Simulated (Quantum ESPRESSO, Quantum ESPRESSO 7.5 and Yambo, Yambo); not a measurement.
# A GW chain in Yambo: GeS (puckered monolayer (GeS type))

Wanted: ground state, empty states, screening and self-energy for GeS (puckered monolayer (GeS type)).

Main program and level: Quantum ESPRESSO 7.5 and Yambo 5.3.0; PBE and many-body steps on it, plane waves.

## (1) The structure

The cell holds 4 atoms: 2 Ge and 2 S. Its edges and angles: a = 4.031 Å, b = 3.359 Å, c = 14.000 Å, α = 90.0°, β = 90.0°, γ = 90.0°. It derives from  ([{'formula': 'GeS', 'spacegroup': 62, 'source': 'prototype of the bulk crystal'}]). Vacuum lies along c.

The start is a generated structure, not a measured one.

## (2) Relaxation

This step: Quantum ESPRESSO 7.5; DFT, PBE, plane waves, norm-conserving pseudopotentials.

Gaps follow bond lengths, so the structure is brought to rest first.

File pw.in:

```
&control
  calculation = 'vc-relax'
  prefix = 'x'
  outdir = 'o'
  pseudo_dir = 'pseudo'
  forc_conv_thr = 4e-4
  nstep = 60
/
&system
  ibrav = 0
  nat = 4
  ntyp = 2
  ecutwfc = 89.69999999999999
  nbnd = 26
  force_symmorphic = .true.
  occupations = 'smearing'
  smearing = 'fd'
  degauss = 0.002
/
&electrons
  conv_thr = 1e-9
  electron_maxstep = 80
  mixing_beta = 0.5
/
&ions
/
&cell
  press_conv_thr = 0.3
  cell_dofree = '2Dxy'
/
ATOMIC_SPECIES
  Ge 72.63 Ge.upf
  S 32.06 S.upf
CELL_PARAMETERS angstrom
  4.0308767100 0.0000000000 0.0000000000
  0.0000000000 3.3590639250 0.0000000000
  0.0000000000 0.0000000000 14.0000000000
ATOMIC_POSITIONS crystal
  Ge 0.1000000000 0.0000000000 0.5799777126
  S 0.5000000000 0.5000000000 0.5671812785
  Ge 0.6000000000 0.5000000000 0.4200222874
  S 0.0000000000 0.0000000000 0.4328187215
K_POINTS automatic
  6 8 1 0 0 0
```

Launch:

```
$ OMP_NUM_THREADS=1 mpirun -n 8 pw.x -nk 8 -in pw.in > pw.out
```

Output:

```text
Program PWSCF v.7.5 starts

     This program is part of the open-source Quantum ESPRESSO suite
     for quantum simulation of materials; please cite
         "P. Giannozzi et al., J. Phys.:Condens. Matter 21 395502 (2009);
         "P. Giannozzi et al., J. Phys.:Condens. Matter 29 465901 (2017);
         "P. Giannozzi et al., J. Chem. Phys. 152 154105 (2020);
     in publications or presentations arising from this work. More details at
     Message from routine setup:
     using ibrav=0 with symmetry is DISCOURAGED, use correct ibrav instead

     G-vector sticks info

     bravais-lattice index     =            0
     lattice parameter (alat)  =       7.6173  a.u.
     unit-cell volume          =    1279.2117 (a.u.)^3
     number of atoms/cell      =            4
     number of atomic types    =            2
     number of electrons       =        40.00
     number of Kohn-Sham states=           26
     kinetic-energy cutoff     =      89.7000  Ry
     charge density cutoff     =     358.8000  Ry
     scf convergence threshold =      1.0E-09
     mixing beta               =       0.5000
     number of iterations used =            8  plain     mixing
     energy convergence thresh.=      1.0E-04
     force convergence thresh. =      4.0E-04
     press convergence thresh. =      3.0E-01
     Exchange-correlation= PBE
                           (   1   4   3   4   0   0   0)
     nstep                     =           60

     celldm(1)=   7.617253  celldm(2)=   0.000000  celldm(3)=   0.000000
     celldm(4)=   0.000000  celldm(5)=   0.000000  celldm(6)=   0.000000

     crystal axes: (cart. coord. in units of alat)
               a(1) = (   1.000000   0.000000   0.000000 )
               a(2) = (   0.000000   0.833333   0.000000 )
               a(3) = (   0.000000   0.000000   3.473190 )

     reciprocal axes: (cart. coord. in units 2 pi/alat)
               b(1) = (  1.000000  0.000000  0.000000 )
               b(2) = (  0.000000  1.200000  0.000000 )
               b(3) = (  0.000000  0.000000  0.287920 )
     Pseudo is Norm-conserving + core correction, Zval = 14.0
     Generated using ONCVPSP code by D. R. Hamann
     Using radial grid of 1560 points,  6 beta functions with:
     Pseudo is Norm-conserving + core correction, Zval =  6.0
     Generated using ONCVPSP code by D. R. Hamann
     Using radial grid of 1146 points,  6 beta functions with:
     Ge               14.00    72.63000     Ge( 1.00)
     S                 6.00    32.06000     S ( 1.00)

      2 Sym. Ops. (no inversion) found

   Cartesian axes

     site n.     atom                  positions (alat units)
         1        Ge     tau(   1) = (   0.1000000   0.0000000   2.0143727  )
         2        S      tau(   2) = (   0.5000000   0.4166667   1.9699282  )
[...]
S                 6.00    32.06000     S ( 1.00)

      2 Sym. Ops. (no inversion) found

   Cartesian axes

     site n.     atom                  positions (alat units)
         1        Ge     tau(   1) = (   0.1279089   0.0000000   2.0534755  )
         2        S      tau(   2) = (   0.5356809   0.4545125   2.0028365  )
         3        Ge     tau(   3) = (   0.6809629   0.4545125   1.4197121  )
         4        S      tau(   4) = (  -0.0173086   0.0000000   1.4703555  )

     number of k points=    20  Fermi-Dirac smearing, width (Ry)=  0.0020
                       cart. coord. in units 2pi/alat
[...]
[... 8 further rows ...]
        k(   19) = (  -0.4520646   0.4125299   0.0000000), wk =   0.0833333
        k(   20) = (  -0.4520646  -0.5500399   0.0000000), wk =   0.0416667

     Dense  grid:   177085 G-vectors     FFT dimensions: (  54,  45, 160)

     Initial potential from superposition of free atoms

     starting charge      39.9983, renormalised to      40.0000
     Starting wfcs are   26 randomized atomic wfcs

     per-process dynamical memory:   154.5 Mb

     Self-consistent Calculation

[...]
total energy              =    -401.50034261 Ry
[...]
iteration # 12     ecut=    89.70 Ry     beta= 0.50

     total energy              =    -401.50034261 Ry
     estimated scf accuracy    <          6.9E-11 Ry

     iteration # 13     ecut=    89.70 Ry     beta= 0.50

     End of self-consistent calculation

[...]
4.1674   5.2311

          k = 0.0000 0.2750 0.0000 ( 22133 PWs)   bands (ev):

[...]
-24.5148 -24.5110 -13.8917 -12.4869  -8.3273  -6.4107  -4.1525  -3.9456
    -3.2456  -2.4286  -1.4223  -0.8136   1.8252   1.9347   3.1851   3.2550
     4.5140   4.5312

          k = 0.0000 0.4125 0.0000 ( 22131 PWs)   bands (ev):

     [... further k-points ...]

     the Fermi energy is     0.2188 ev

!    total energy              =    -401.50034261 Ry
     estimated scf accuracy    <          1.3E-12 Ry
     smearing contrib. (-TS)   =      -0.00000000 Ry
     internal energy E=F+TS    =    -401.50034261 Ry

     The total energy is F=E-TS. E is the sum of the following terms:
     one-electron contribution =    -885.60274636 Ry
     hartree contribution      =     455.54606465 Ry
     xc contribution           =     -99.77877424 Ry
     ewald contribution        =     128.33511334 Ry

     convergence has been achieved in  13 iterations

     Forces acting on atoms (cartesian axes, Ry/au):

[...]
atom    3 type  1   force =    -0.00005571    0.00000000   -0.00003615
     atom    4 type  2   force =     0.00004207    0.00000000   -0.00009657

     Total force =     0.000172     Total SCF correction =     0.000003

     Computing stress (Cartesian axis) and pressure

          total   stress  (Ry/bohr**3)                   (kbar)     P=        0.28
[...]
0.00000000   0.00000212   0.00000000            0.00        0.31        0.00
   0.00000004   0.00000000   0.00000028            0.01        0.00        0.04

     XML data file, charge density, pseudopotentials, collected wavefunctions

=------------------------------------------------------------------------------=
   JOB DONE.
=------------------------------------------------------------------------------=
```

Elapsed: 9.1 min, on 8 MPI ranks of Arm Neoverse V2, shared host; peak memory 1.7 GiB; 72 min of CPU time.

Step by step (22 of 29):

| step | energy less that of the first step (eV) | largest force (eV/Å) | volume (Å³) |
| --- | --- | --- | --- |
| 1 | 0.0000 | 4.0233 | 189.56 |
| 2 | -1.0413 | 1.5358 | 194.86 |
| 4 | -1.5538 | 0.2418 | 207.93 |
| 5 | -1.5889 | 0.3876 | 211.98 |
| 6 | -1.6198 | 0.4317 | 216.46 |
| 8 | -1.6686 | 0.1870 | 224.30 |
| 9 | -1.6737 | 0.1103 | 224.64 |
| 10 | -1.6751 | 0.0689 | 224.42 |
| 12 | -1.6764 | 0.0129 | 224.78 |
| 13 | -1.6766 | 0.0124 | 225.16 |
| 14 | -1.6766 | 0.0136 | 225.41 |
| 16 | -1.6769 | 0.0173 | 226.02 |
| 17 | -1.6772 | 0.0208 | 226.44 |
| 18 | -1.6776 | 0.0254 | 226.97 |
| 20 | -1.6788 | 0.0357 | 228.48 |
| 21 | -1.6793 | 0.0350 | 229.08 |
| 22 | -1.6794 | 0.0280 | 228.88 |
| 24 | -1.6796 | 0.0199 | 228.21 |
| 25 | -1.6797 | 0.0185 | 228.06 |
| 26 | -1.6799 | 0.0142 | 228.08 |
| 28 | -1.6800 | 0.0027 | 228.70 |
| 29 | -1.6812 | 0.0027 | 228.70 |

| cell as run | before | after | change |
| --- | --- | --- | --- |
| a (Å) | 4.031 | 4.458 | +10.6 % |
| b (Å) | 3.359 | 3.664 | +9.1 % |

The atoms that moved most (Å, along periodic axes as changes of fractional coordinates times the final cell, across vacuum about the mean position):

| atom | dx | dy | dz | length |
| --- | --- | --- | --- | --- |
| Ge3 | 0.070 | 0.000 | -0.158 | 0.172 |
| Ge1 | 0.070 | 0.000 | 0.158 | 0.172 |
| S2 | -0.070 | 0.000 | 0.133 | 0.150 |
| S4 | -0.070 | 0.000 | -0.133 | 0.150 |

The relaxed structure:

```cif
data_structure
_symmetry_space_group_name_H-M 'P 1'
_symmetry_Int_Tables_number 1
_cell_length_a 4.4583
_cell_length_b 3.6642
_cell_length_c 14.0000
_cell_angle_alpha 90.000
_cell_angle_beta 90.000
_cell_angle_gamma 90.000
_cell_volume 228.70
loop_
_atom_site_label
_atom_site_type_symbol
_atom_site_fract_x
_atom_site_fract_y
_atom_site_fract_z
_atom_site_occupancy
Ge1 Ge 0.11565 0.00000 0.59124 1
S2 S 0.48432 0.50000 0.57666 1
Ge3 Ge 0.61568 0.50000 0.40876 1
S4 S 0.98435 0.00000 0.42334 1
```

## (3) Ground state

The ground-state density comes first.

File pw.in:

```
&control
  calculation = 'scf'
  prefix = 'x'
  outdir = 'o'
  pseudo_dir = 'pseudo'
  tprnfor = .true.
  tstress = .true.
/
&system
  ibrav = 0
  nat = 4
  ntyp = 2
  ecutwfc = 116.0
  nbnd = 34
  force_symmorphic = .true.
/
&electrons
  conv_thr = 1e-10
  electron_maxstep = 80
  mixing_beta = 0.5
/
ATOMIC_SPECIES
  Ge 72.63 Ge.upf
  S 32.06 S.upf
CELL_PARAMETERS angstrom
  4.4582976740 0.0000000000 0.0000000000
  0.0000000000 3.6641674940 0.0000000000
  0.0000000000 0.0000000000 14.0000000000
ATOMIC_POSITIONS crystal
  Ge 0.1156622716 0.0000000000 0.5912361798
  S 0.4843377283 0.5000000000 0.5766555797
  Ge 0.6156622716 0.5000000000 0.4087631765
  S -0.0156622717 0.0000000000 0.4233437766
K_POINTS automatic
  8 10 1 0 0 0
```

Output:

```text
[banner, memory and clock lines left out]
Program PWSCF v.7.5 starts

     Message from routine setup:
     using ibrav=0 with symmetry is DISCOURAGED, use correct ibrav instead

     G-vector sticks info

     bravais-lattice index     =            0
     lattice parameter (alat)  =       8.4250  a.u.
     unit-cell volume          =    1543.3663 (a.u.)^3
     number of atoms/cell      =            4
     number of atomic types    =            2
     number of electrons       =        56.00
     number of Kohn-Sham states=           34
     kinetic-energy cutoff     =     116.0000  Ry
     charge density cutoff     =     464.0000  Ry
     scf convergence threshold =      1.0E-10
     mixing beta               =       0.5000
     number of iterations used =            8  plain     mixing
     Exchange-correlation= PBE
                           (   1   4   3   4   0   0   0)

     celldm(1)=   8.424962  celldm(2)=   0.000000  celldm(3)=   0.000000
     celldm(4)=   0.000000  celldm(5)=   0.000000  celldm(6)=   0.000000

     crystal axes: (cart. coord. in units of alat)
               a(1) = (   1.000000   0.000000   0.000000 )
               a(2) = (   0.000000   0.821876   0.000000 )
               a(3) = (   0.000000   0.000000   3.140212 )

     reciprocal axes: (cart. coord. in units 2 pi/alat)
               b(1) = (  1.000000  0.000000  0.000000 )
               b(2) = (  0.000000  1.216729  0.000000 )
               b(3) = (  0.000000  0.000000  0.318450 )
     Pseudo is Norm-conserving + core correction, Zval = 22.0
     Generated using ONCVPSP code by D. R. Hamann
     Using radial grid of 1560 points,  6 beta functions with:
     Pseudo is Norm-conserving + core correction, Zval =  6.0
     Generated using ONCVPSP code by D. R. Hamann
     Using radial grid of 1146 points,  6 beta functions with:
     Ge               22.00    72.63000     Ge( 1.00)
     S                 6.00    32.06000     S ( 1.00)

      2 Sym. Ops. (no inversion) found

   Cartesian axes

     site n.     atom                  positions (alat units)
         1        Ge     tau(   1) = (   0.1156623   0.0000000   1.8566070  )
         2        S      tau(   2) = (   0.4843377   0.4109380   1.8108208  )
         3        Ge     tau(   3) = (   0.6156623   0.4109380   1.2836030  )
         4        S      tau(   4) = (  -0.0156623   0.0000000   1.3293892  )

     number of k points=    30
                       cart. coord. in units 2pi/alat
        k(    1) = (   0.0000000   0.0000000   0.0000000), wk =   0.0250000
        k(    2) = (   0.0000000   0.1216729   0.0000000), wk =   0.0500000
        k(    3) = (   0.0000000   0.2433457   0.0000000), wk =   0.0500000
        k(    4) = (   0.0000000   0.3650186   0.0000000), wk =   0.0500000
        k(    5) = (   0.0000000   0.4866915   0.0000000), wk =   0.0500000
        k(    6) = (   0.0000000  -0.6083643   0.0000000), wk =   0.0250000
        k(    7) = (   0.1250000   0.0000000   0.0000000), wk =   0.0500000
        k(    8) = (   0.1250000   0.1216729   0.0000000), wk =   0.1000000
        k(    9) = (   0.1250000   0.2433457   0.0000000), wk =   0.1000000
        k(   10) = (   0.1250000   0.3650186   0.0000000), wk =   0.1000000
     [... 18 further rows ...]
        k(   29) = (  -0.5000000   0.4866915   0.0000000), wk =   0.0500000
        k(   30) = (  -0.5000000  -0.6083643   0.0000000), wk =   0.0250000

     Dense  grid:   260591 G-vectors     FFT dimensions: (  60,  48, 192)

     Initial potential from superposition of free atoms

     starting charge      55.9983, renormalised to      56.0000
     Starting wfcs are   34 randomized atomic wfcs

     per-process dynamical memory:   227.8 Mb

     Self-consistent Calculation

     iteration #  1     ecut=   116.00 Ry     beta= 0.50

     Threshold (ethr) on eigenvalues was too large:
     Diagonalizing with lowered threshold

     total energy              =   -1162.75931525 Ry
     estimated scf accuracy    <       0.14385361 Ry

     iteration #  2     ecut=   116.00 Ry     beta= 0.50

     total energy              =   -1162.79179797 Ry
     estimated scf accuracy    <       0.03322592 Ry

     iteration #  3     ecut=   116.00 Ry     beta= 0.50

     total energy              =   -1162.79754366 Ry
     estimated scf accuracy    <       0.00293969 Ry

     iteration #  4     ecut=   116.00 Ry     beta= 0.50

     total energy              =   -1162.79774813 Ry
     estimated scf accuracy    <       0.00030225 Ry

     iteration #  5     ecut=   116.00 Ry     beta= 0.50

     total energy              =   -1162.79778380 Ry
     estimated scf accuracy    <       0.00001315 Ry

     iteration #  6     ecut=   116.00 Ry     beta= 0.50

     total energy              =   -1162.79778591 Ry
     estimated scf accuracy    <       0.00000287 Ry

     iteration #  7     ecut=   116.00 Ry     beta= 0.50

     total energy              =   -1162.79778649 Ry
     estimated scf accuracy    <       0.00000135 Ry

     iteration #  8     ecut=   116.00 Ry     beta= 0.50

     total energy              =   -1162.79778677 Ry
     estimated scf accuracy    <       0.00000009 Ry

     iteration #  9     ecut=   116.00 Ry     beta= 0.50

     total energy              =   -1162.79778679 Ry
     estimated scf accuracy    <          6.0E-09 Ry

     iteration # 10     ecut=   116.00 Ry     beta= 0.50

     total energy              =   -1162.79778679 Ry
     estimated scf accuracy    <          3.4E-10 Ry

     iteration # 11     ecut=   116.00 Ry     beta= 0.50

     End of self-consistent calculation

          k = 0.0000 0.0000 0.0000 ( 32589 PWs)   bands (ev):

  -163.5367-163.5367-110.6881-110.6881-110.6881-110.6881-110.6322-110.6322
   -24.4276 -24.4217 -24.4207 -24.4179 -24.3812 -24.3715 -24.3671 -24.3631
   -24.3530 -24.3476 -14.2022 -12.5178  -7.7769  -5.1517  -4.4065  -3.6753
    -3.0859  -1.7602  -1.7532  -0.3306   1.5857   2.6712   3.2719   4.0813
     4.1744   5.2560

          k = 0.0000 0.1217 0.0000 ( 32531 PWs)   bands (ev):

  -163.5367-163.5367-110.6881-110.6881-110.6881-110.6881-110.6322-110.6322
   -24.4266 -24.4215 -24.4205 -24.4184 -24.3808 -24.3716 -24.3674 -24.3637
   -24.3525 -24.3474 -14.1250 -12.4775  -7.8450  -5.3349  -4.3420  -3.6467
    -3.2297  -2.0284  -1.5454  -0.3759   1.6677   3.1000   3.1613   3.8885
     4.2470   5.5540

          k = 0.0000 0.2433 0.0000 ( 32570 PWs)   bands (ev):

  -163.5367-163.5367-110.6881-110.6881-110.6881-110.6881-110.6322-110.6322
   -24.4249 -24.4231 -24.4188 -24.4179 -24.3799 -24.3721 -24.3682 -24.3653
   -24.3512 -24.3469 -13.8995 -12.3811  -8.0428  -5.8806  -4.1439  -3.7380
    -3.2237  -2.2338  -1.3542  -0.5345   1.9144   2.3858   3.6123   3.6488
     4.5037   4.9938

          k = 0.0000 0.3650 0.0000 ( 32620 PWs)   bands (ev):

     [... further k-points ...]

     highest occupied, lowest unoccupied level (ev):    -0.2886    1.4569

!    total energy              =   -1162.79778679 Ry
     estimated scf accuracy    <          3.4E-11 Ry

     The total energy is the sum of the following terms:
     one-electron contribution =   -2430.80660536 Ry
     hartree contribution      =    1188.53428805 Ry
     xc contribution           =    -122.63909000 Ry
     ewald contribution        =     202.11362052 Ry

     convergence has been achieved in  11 iterations

     Forces acting on atoms (cartesian axes, Ry/au):

     atom    1 type  1   force =     0.00017732    0.00000000   -0.00035456
     atom    2 type  2   force =    -0.00017614    0.00000000   -0.00074685
     atom    3 type  1   force =     0.00017473    0.00000000    0.00035404
     atom    4 type  2   force =    -0.00017592    0.00000000    0.00074737

     Total force =     0.001221     Total SCF correction =     0.000051

     Computing stress (Cartesian axis) and pressure

          total   stress  (Ry/bohr**3)                   (kbar)     P=       -0.94
  -0.00000336   0.00000000  -0.00000000           -0.49        0.00       -0.00
   0.00000000  -0.00000713   0.00000000            0.00       -1.05        0.00
  -0.00000000   0.00000000  -0.00000871           -0.00        0.00       -1.28

     XML data file, charge density, pseudopotentials, collected wavefunctions
```

It took 78 s on 8 MPI ranks; peak memory 2.7 GiB.

Numbers from this step:

| Item | Value |
| --- | --- |
| total energy | -15820.6699 eV |
| gap | 1.745 eV |
| k of the valence top | 0.375, 0, 0 |
| k of the conduction bottom | 0, 0.4, 0 |
| least direct gap | 1.916 eV |
| pressure | -0.094 GPa |

The gap is indirect, with the least direct gap 0.17 eV higher.

With these pseudopotential files and this cutoff the stress is not reliable, so the pressure is no result.

[end of part 1 of 3]

[Paths, hosts, dates, memory and timing lines, banners, echoed tables and standing remarks are left out of the program output.]

[Logs are printed without paths, hosts, clocks, repeated set-up lines and the standing remarks that a program may print on its own settings, such as how far it seeks lower states.]

[Runs of the session that timed out or met a known fault of the program may be left out.]

[Hosts, paths, dates, database ids (printed as entryN), source tags and the programs' standing remarks are cut or masked in the printed files.]
